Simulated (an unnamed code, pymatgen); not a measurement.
**Cs3Ta: calculated diffraction lines**

```cif
data_sample
_cell_length_a 6.75749
_cell_length_b 8.54323
_cell_length_c 7.36945
_cell_angle_alpha 90.0000
_cell_angle_beta 90.0000
_cell_angle_gamma 90.0000
_space_group_name_H-M_alt 'Pmmn'
_space_group_IT_number 59
loop_
_space_group_symop_operation_xyz
  'x,y,z'
  '-x,-y,z'
  'x+1/2,-y+1/2,-z'
  '-x+1/2,y+1/2,-z'
  '-x+1/2,-y+1/2,-z'
  'x+1/2,y+1/2,-z'
  '-x,y,z'
  'x,-y,z'
loop_
_atom_site_label
_atom_site_type_symbol
_atom_site_fract_x
_atom_site_fract_y
_atom_site_fract_z
_atom_site_occupancy
  Ta1 Ta 0.500000 0.500000 0.33051 1
  Cs1 Cs 0.000000 0.500000 0.63000 1
  Cs2 Cs 0.500000 0.25404 0.82566 1
```

The structure is made up (other elements in a known structure type) and was relaxed with DFT (PBE) in that symmetry; it need not be stable.

Q: Which lines appear with neutrons of λ = 1.494 Å between 2° and 35°, and how strong are they (lines of intensity 2 or more; no thermal factor)?

```tsv
2θ (°)	d (Å)	I	hkl
23.323	3.6957	24.2	021
23.393	3.6847	8.8	002
25.546	3.3787	37.8	200
26.639	3.2424	100.0	121
26.701	3.2350	52.2	102
28.589	3.0254	2.8	112
34.862	2.4937	22.6	221
34.911	2.4903	8.3	202
```

The strongest lines are 121 at 26.64°, 102 at 26.70° and 200 at 25.55°. Calculated with pymatgen: kinematic powder neutron diffraction, constant wavelength, bound coherent scattering lengths of natural elements, Lorentz factor 1/(sin² θ cos θ), nuclear scattering alone.

Intensity goes as |F|² × multiplicity × Lorentz factor, with F = Σ b exp(−B s²) × Σ exp 2πi(hx + ky + lz) over the elements, s = sin θ/λ (b in fm):

| hkl | s (Å⁻¹) | Ta: b·T × phase sum | Cs: b·T × phase sum | abs F | m | L | I |
| --- | --- | --- | --- | --- | --- | --- | --- |
| 121 | 0.154 | 6.91 × (0.00-1.75i) | 5.42 × (0.00-5.01i) | 39.2 | 8 | 19.4 | 100.0 |
| 021 | 0.135 | 6.91 × (-0.97) | 5.42 × (-3.20) | 24.0 | 4 | 25.0 | 24.2 |
| 102 | 0.155 | 6.91 × (0.00+1.70i) | 5.42 × (0.00+5.25i) | 40.2 | 4 | 19.3 | 52.2 |

For 121, |F| is 85 % of what all atoms in phase would give; for 021 it is 52 %.

Measured cost of the runs behind these results (Cs3Ta), all on 4 threads of AMD EPYC 7B13 (Zen 3), shared host:

| program | run | level | atoms | k-mesh | cutoff | wall time |
| --- | --- | --- | --- | --- | --- | --- |
| pymatgen | neutron powder pattern | – | – | – | – | 1.3 s |
| unnamed code | cell relaxation | PBE | 8 | 4×3×4 | 420 eV | 36 s |

[Logs are printed without paths, hosts, clocks, repeated set-up lines and the standing remarks that a program may print on its own settings, such as how far it seeks lower states.]

[A formula made up here can match a known compound.]
